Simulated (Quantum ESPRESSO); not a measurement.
# Au: work function by face, part 2 of 6

Wanted: work functions of Au face by face, under two functionals.

Quantum ESPRESSO 7.5; plane-wave DFT, PBE, PseudoDojo norm-conserving pseudopotentials.

So far. Step 2 (Relaxation with pw.x of (111), PBE): The relaxation lowers the energy by 20 meV an atom. On the free atoms the largest force ends at 0.002 eV/Å.

**3. Ground state of (111), PBE**

Both faces of the slab are alike, so a plain periodic cell serves and symmetry is kept.

Level of this step: plane-wave DFT, PBE, PseudoDojo norm-conserving pseudopotentials (Quantum ESPRESSO 7.5).

Contents of 111.pbe.in:

```
&control
  prefix = '111.pbe'
  outdir = './out'
  pseudo_dir = './pseudo'
  calculation = 'scf'
  tprnfor = .true.
/
&system
  ibrav = 0
  nat = 5
  ntyp = 1
  ecutwfc = 64
  ecutrho = 256
  occupations = 'smearing'
  smearing = 'mv'
  degauss = 0.02
/
&electrons
  conv_thr = 1e-07
  mixing_beta = 0.4
  electron_maxstep = 120
  mixing_mode = 'local-TF'
/
ATOMIC_SPECIES
  Au  196.9666  Au.dojo-sr-pbe-0.4.1-standard.upf
CELL_PARAMETERS angstrom
  2.88499566724111 0.00000000000000 0.00000000000000
  1.44249783362056 2.49847953763884 0.00000000000000
  0.00000000000000 0.00000000000000 25.42235639317470
ATOMIC_POSITIONS crystal
  Au  0.666666666700 0.666666666700 0.304285167500
  Au  0.000000000000 0.000000000000 0.403150212000
  Au  0.333333333300 0.333333333300 0.500000000000
  Au  0.666666666700 0.666666666700 0.596849788000
  Au  0.000000000000 0.000000000000 0.695714832500
K_POINTS automatic
  12 12 1 0 0 0
```

The run is started by

```bash
OMP_NUM_THREADS=1 mpirun -n 4 pw.x -nk 4 -in 111.pbe.in > 111.pbe.out
```

Output:

```text
[banner, memory and clock lines left out]
Program PWSCF v.7.5 starts
[citation notice left out]

[...]
Message from routine setup:
[...]
bravais-lattice index     =            0
     lattice parameter (alat)  =       5.4519  a.u.
     unit-cell volume          =    1236.6117 (a.u.)^3
     number of atoms/cell      =            5
     number of atomic types    =            1
     number of electrons       =        95.00
     number of Kohn-Sham states=           58
     kinetic-energy cutoff     =      64.0000  Ry
     charge density cutoff     =     256.0000  Ry
     scf convergence threshold =      1.0E-07
     mixing beta               =       0.4000
     number of iterations used =            8  local-TF  mixing
     Exchange-correlation= PBE
                           (   1   4   3   4   0   0   0)

[...]
PseudoPot. # 1 for Au read from file:
     ./pseudo/Au.dojo-sr-pbe-0.4.1-standard.upf
     Pseudo is Norm-conserving + core correction, Zval = 19.0
     Generated using ONCVPSP code by D. R. Hamann
     Using radial grid of 1356 points,  7 beta functions with:
                l(1) =   0
                l(2) =   0
                l(3) =   1
                l(4) =   1
                l(5) =   2
                l(6) =   2
                l(7) =   3

     atomic species   valence    mass     pseudopotential
     Au               19.00   196.96660     Au( 1.00)

     12 Sym. Ops., with inversion, found ( 6 have fractional translation)

[...]
number of k points=    19  Marzari-Vanderbilt smearing, width (Ry)=  0.0200
[...]
Dense  grid:    85421 G-vectors     FFT dimensions: (  27,  27, 250)

     Initial potential from superposition of free atoms

     starting charge      94.9994, renormalised to      95.0000

     negative rho (up, down):  3.547E-05 0.000E+00
     Starting wfcs are   50 randomized atomic wfcs +    8 random wfcs

     per-process dynamical memory:   115.5 Mb

     Self-consistent Calculation

     iteration #  1     ecut=    64.00 Ry     beta= 0.40
     Davidson diagonalization with overlap
     ethr =  1.00E-02,  avg # of iterations =  6.9

     Threshold (ethr) on eigenvalues was too large:
     Diagonalizing with lowered threshold

     Davidson diagonalization with overlap
     ethr =  3.73E-04,  avg # of iterations =  1.5

     negative rho (up, down):  1.813E-03 0.000E+00

     total energy              =   -1481.96656036 Ry
     estimated scf accuracy    <       0.36080323 Ry

     iteration #  2     ecut=    64.00 Ry     beta= 0.40
[...]
negative rho (up, down):  6.692E-03 0.000E+00

[...]
total energy              =   -1481.92550822 Ry
     estimated scf accuracy    <       0.13027107 Ry

     iteration #  3     ecut=    64.00 Ry     beta= 0.40
[...]
negative rho (up, down):  6.770E-03 0.000E+00

[...]
total energy              =   -1481.94711294 Ry
     estimated scf accuracy    <       0.00485811 Ry

     iteration #  4     ecut=    64.00 Ry     beta= 0.40
[...]
negative rho (up, down):  7.389E-03 0.000E+00

[...]
total energy              =   -1481.94634642 Ry
     estimated scf accuracy    <       0.00385064 Ry

     iteration #  5     ecut=    64.00 Ry     beta= 0.40
[...]
negative rho (up, down):  6.381E-03 0.000E+00

[...]
total energy              =   -1481.94657447 Ry
     estimated scf accuracy    <       0.00060792 Ry

     iteration #  6     ecut=    64.00 Ry     beta= 0.40
[...]
negative rho (up, down):  4.933E-03 0.000E+00

[...]
total energy              =   -1481.94645582 Ry
     estimated scf accuracy    <       0.00053052 Ry

     iteration #  7     ecut=    64.00 Ry     beta= 0.40
[...]
negative rho (up, down):  2.701E-03 0.000E+00

[...]
total energy              =   -1481.94642805 Ry
     estimated scf accuracy    <       0.00007792 Ry

     iteration #  8     ecut=    64.00 Ry     beta= 0.40
[...]
negative rho (up, down):  8.848E-04 0.000E+00

[...]
total energy              =   -1481.94637180 Ry
     estimated scf accuracy    <       0.00005141 Ry

     iteration #  9     ecut=    64.00 Ry     beta= 0.40
[...]
negative rho (up, down):  5.022E-05 0.000E+00

[...]
total energy              =   -1481.94636944 Ry
     estimated scf accuracy    <       0.00000533 Ry

     iteration # 10     ecut=    64.00 Ry     beta= 0.40
[...]
negative rho (up, down):  1.955E-05 0.000E+00

[...]
total energy              =   -1481.94637005 Ry
     estimated scf accuracy    <       0.00000022 Ry

     iteration # 11     ecut=    64.00 Ry     beta= 0.40
[...]
End of self-consistent calculation

          k = 0.0000 0.0000 0.0000 ( 10545 PWs)   bands (ev):

   -98.7885 -98.7560 -98.7557 -98.3037 -98.3036 -50.1710 -50.0832 -50.0753
   -50.0753 -50.0516 -50.0516 -50.0491 -50.0491 -50.0472 -49.6096 -49.6096
   -49.6096 -49.6096 -49.5804 -49.5804  -2.4316  -1.6147  -0.7660  -0.2252
    -0.2156   1.9478   2.0944   2.2706   2.2706   2.3815   2.3815   2.4096
     2.4096   2.5395   2.8674   2.8674   2.8700   2.8700   3.5852   3.6935
     3.6935   3.9065   3.9065   4.2647   4.2647   4.6322   4.6322   4.7389
     4.7389   5.7294   6.6804  10.6476  11.7842  11.9237  13.2276  13.6107
    15.5009  16.0098

          k = 0.0000 0.0962 0.0000 ( 10564 PWs)   bands (ev):

   -98.7881 -98.7555 -98.7553 -98.3032 -98.3031 -50.1685 -50.0919 -50.0784
   -50.0768 -50.0636 -50.0603 -50.0544 -50.0517 -50.0463 -49.6209 -49.6208
   -49.6125 -49.6125 -49.5793 -49.5792  -2.2168  -1.4023  -0.5558  -0.0312
    -0.0094   1.9403   2.0097   2.1730   2.2970   2.3870   2.4065   2.4928
     2.4955   2.5457   2.7732   2.8154   2.9889   3.0011   3.1897   3.5941
     3.6197   3.8962   3.9516   4.2546   4.2806   4.3623   4.6229   4.7390
     4.7396   6.1356   7.2820  10.7562  11.9399  12.0927  13.4008  13.7560
    15.6750  16.1629

[...]
the Fermi energy is     6.6949 ev

!    total energy              =   -1481.94636959 Ry
     estimated scf accuracy    <       0.00000009 Ry
     smearing contrib. (-TS)   =      -0.00015233 Ry
     internal energy E=F+TS    =   -1481.94621726 Ry

     The total energy is F=E-TS. E is the sum of the following terms:
     one-electron contribution =   -9942.44087161 Ry
     hartree contribution      =    4979.15372712 Ry
     xc contribution           =    -260.41060425 Ry
     ewald contribution        =    3741.75153149 Ry

     convergence has been achieved in  11 iterations

     Forces acting on atoms (cartesian axes, Ry/au):

     atom    1 type  1   force =     0.00000000    0.00000000   -0.00005822
     atom    2 type  1   force =     0.00000000    0.00000000    0.00023366
     atom    3 type  1   force =    -0.00000000    0.00000000    0.00000000
     atom    4 type  1   force =     0.00000000    0.00000000   -0.00023366
     atom    5 type  1   force =     0.00000000    0.00000000    0.00005822

     Total force =     0.000341     Total SCF correction =     0.001540
     SCF correction compared to forces is large: reduce conv_thr to get better values

[...]
```

Elapsed: 62 s, on 4 MPI ranks of Arm Neoverse V2, shared host; peak memory 0.75 GiB; 4.1 min of CPU time.

Read from the output:

- free energy: -20162.9075 eV
- Fermi energy: 6.695 eV

**4. Potential by pp.x of (111)**

plot_num = 11 writes the bare and Hartree potential. It leaves out exchange and correlation, which fade slowly, so it flattens close to the surface.

Contents of 111.pbe.pot.in:

```
&inputpp
  prefix = '111.pbe'
  outdir = './out'
  filplot = '111.pbe.pot.dat'
  plot_num = 11
/
```

The run is started by

```bash
OMP_NUM_THREADS=1 mpirun -n 4 pp.x -in 111.pbe.pot.in > 111.pbe.pot.out
```

Output:

```text
[banner, memory and clock lines left out]
Program POST-PROC v.7.5 starts

          URL

     ./out/111.pbe.save/

     IMPORTANT: XC functional enforced from input :
     Exchange-correlation= PBE
                           (   1   4   3   4   0   0   0)
     Any further DFT definition will be discarded
     Please, verify this is what you really want

     Calling punch_plot, plot_num =  11
     Writing data to file  111.pbe.pot.dat
     Message from routine chdens:
     namelist plot not found or invalid, exiting
```

Run time: 0.67 s. Hardware: 4 MPI ranks; peak memory 0.09 GiB.

Numbers from this step:

| Property | Result |
| --- | --- |
| work function of the upper face | 5.320 eV |
| slope of the potential above | 1.26e-4 eV/Å |
| upper vacuum line continued to the top atoms, over the Fermi level | 5.320 eV |
| work function of the lower face | 5.320 eV |
| slope of the potential below | -8.15e-5 eV/Å |
| lower vacuum line continued to the bottom atoms, over the Fermi level | 5.320 eV |

The potential energy, planar mean oscillates, so the rows of the table below give means over windows of 2.54 Å about each position, cut where the curve ends. Its maxima inside the range that stand out by 2 % of the span (Å: eV): 8.9: 1.52, 11.5: 1.10, 13.9: 1.10, 16.5: 1.52. Its minima: 7.7: -31.4, 10.3: -31.8, 12.7: -31.8, 15.2: -31.8, 17.7: -31.4.

Electrostatic potential energy of an electron; zero at the Fermi level. Potential energy, planar mean against z; means over each step:

```
z (Å)  potential energy, planar mean (eV)
 1.27                                5.32
 3.81                                5.32
 6.35                               -1.44
 8.89                               -11.9
11.43                               -12.9
13.97                               -12.9
16.51                               -11.9
19.05                               -1.76
21.59                                5.31
24.13                                5.32
```

**5. Ground state of (111), PBEsol**

The same atoms under a second functional.

Level of this step: plane-wave DFT, PBEsol, PseudoDojo norm-conserving pseudopotentials (Quantum ESPRESSO 7.5).

111.pbesol.in is the input of step 3 with these lines changed:

```diff
@@ -1,3 +1,3 @@
 &control
-  prefix = '111.pbe'
+  prefix = '111.pbesol'
   outdir = './out'
@@ -24,3 +24,3 @@
 ATOMIC_SPECIES
-  Au  196.9666  Au.dojo-sr-pbe-0.4.1-standard.upf
+  Au  196.9666  Au.dojo-sr-pbesol-0.4.1-standard.upf
 CELL_PARAMETERS angstrom
```

The run is started by

```bash
OMP_NUM_THREADS=1 mpirun -n 4 pw.x -nk 4 -in 111.pbesol.in > 111.pbesol.out
```

Output:

```text
[banner, memory and clock lines left out]
Program PWSCF v.7.5 starts
[...]
Message from routine setup:
[...]
number of electrons       =        95.00
     number of Kohn-Sham states=           58
     kinetic-energy cutoff     =      64.0000  Ry
     charge density cutoff     =     256.0000  Ry
[...]
number of k points=    19  Marzari-Vanderbilt smearing, width (Ry)=  0.0200
[...]
Dense  grid:    85421 G-vectors     FFT dimensions: (  27,  27, 250)
[...]
negative rho (up, down):  3.344E-05 0.000E+00
     Starting wfcs are   50 randomized atomic wfcs +    8 random wfcs
[...]
negative rho (up, down):  2.104E-03 0.000E+00
[...]
estimated scf accuracy    <       0.41506728 Ry
[...]
negative rho (up, down):  6.918E-03 0.000E+00
[...]
estimated scf accuracy    <       0.14633174 Ry
[...]
negative rho (up, down):  6.884E-03 0.000E+00
[...]
estimated scf accuracy    <       0.00506001 Ry
[...]
negative rho (up, down):  8.709E-03 0.000E+00
[...]
estimated scf accuracy    <       0.00537248 Ry
[...]
negative rho (up, down):  7.973E-03 0.000E+00
[...]
estimated scf accuracy    <       0.00440612 Ry
[...]
negative rho (up, down):  6.656E-03 0.000E+00
[...]
estimated scf accuracy    <       0.00138975 Ry
[...]
negative rho (up, down):  4.143E-03 0.000E+00
[...]
estimated scf accuracy    <       0.00099204 Ry
[...]
negative rho (up, down):  1.292E-03 0.000E+00
[...]
estimated scf accuracy    <       0.00019830 Ry
[...]
negative rho (up, down):  4.526E-04 0.000E+00
[...]
estimated scf accuracy    <       0.00011095 Ry
[...]
negative rho (up, down):  5.826E-05 0.000E+00
[...]
estimated scf accuracy    <       0.00012759 Ry
[...]
negative rho (up, down):  7.350E-06 0.000E+00
[...]
estimated scf accuracy    <       0.00004781 Ry
[...]
negative rho (up, down):  1.951E-06 0.000E+00
[...]
estimated scf accuracy    <       0.00001061 Ry
[...]
the Fermi energy is     6.5197 ev
!    total energy              =   -1474.14345575 Ry
     estimated scf accuracy    <       0.00000006 Ry
     smearing contrib. (-TS)   =      -0.00007845 Ry
     internal energy E=F+TS    =   -1474.14337730 Ry
[...]
one-electron contribution =   -9943.71049063 Ry
     hartree contribution      =    4978.77656307 Ry
     xc contribution           =    -250.96098124 Ry
     ewald contribution        =    3741.75153149 Ry
     convergence has been achieved in  13 iterations
[...]
Total force =     0.018737     Total SCF correction =     0.001157
[...]
```

Run time: 71 s. Hardware: 4 MPI ranks; peak memory 0.75 GiB.

Read from the output:

| Property | Result |
| --- | --- |
| free energy | -20056.7435 eV |
| Fermi energy | 6.520 eV |

**6. Electrostatic potential of (111)**

Contents of 111.pbesol.pot.in:

```
&inputpp
  prefix = '111.pbesol'
  outdir = './out'
  filplot = '111.pbesol.pot.dat'
  plot_num = 11
/
```

The run is started by

```bash
OMP_NUM_THREADS=1 mpirun -n 4 pp.x -in 111.pbesol.pot.in > 111.pbesol.pot.out
```

Wall time 0.67 s (4 MPI ranks); peak memory 0.1 GiB.

This step gave:

| Quantity | Value |
| --- | --- |
| work function of the upper face | 5.462 eV |
| slope of the potential above | 1.06e-4 eV/Å |
| upper vacuum line continued to the top atoms, over the Fermi level | 5.461 eV |
| work function of the lower face | 5.462 eV |
| slope of the potential below | -6.85e-5 eV/Å |
| lower vacuum line continued to the bottom atoms, over the Fermi level | 5.461 eV |

On (111) the work function under PBEsol lies +0.14 eV from PBE's.

(Part 2 of 6 ends here.)

[Logs are printed without paths, hosts, clocks, repeated set-up lines and the standing remarks that a program may print on its own settings, such as how far it seeks lower states.]

[Hosts, paths, dates, database ids (printed as entryN), source tags and the programs' standing remarks are cut or masked in the printed files.]

[Maps of the electrostatic potential energy from the unnamed code leave out the sawtooth potential of an applied field or a dipole correction, so their vacuum need not be flat; planar profiles and work functions include it.]
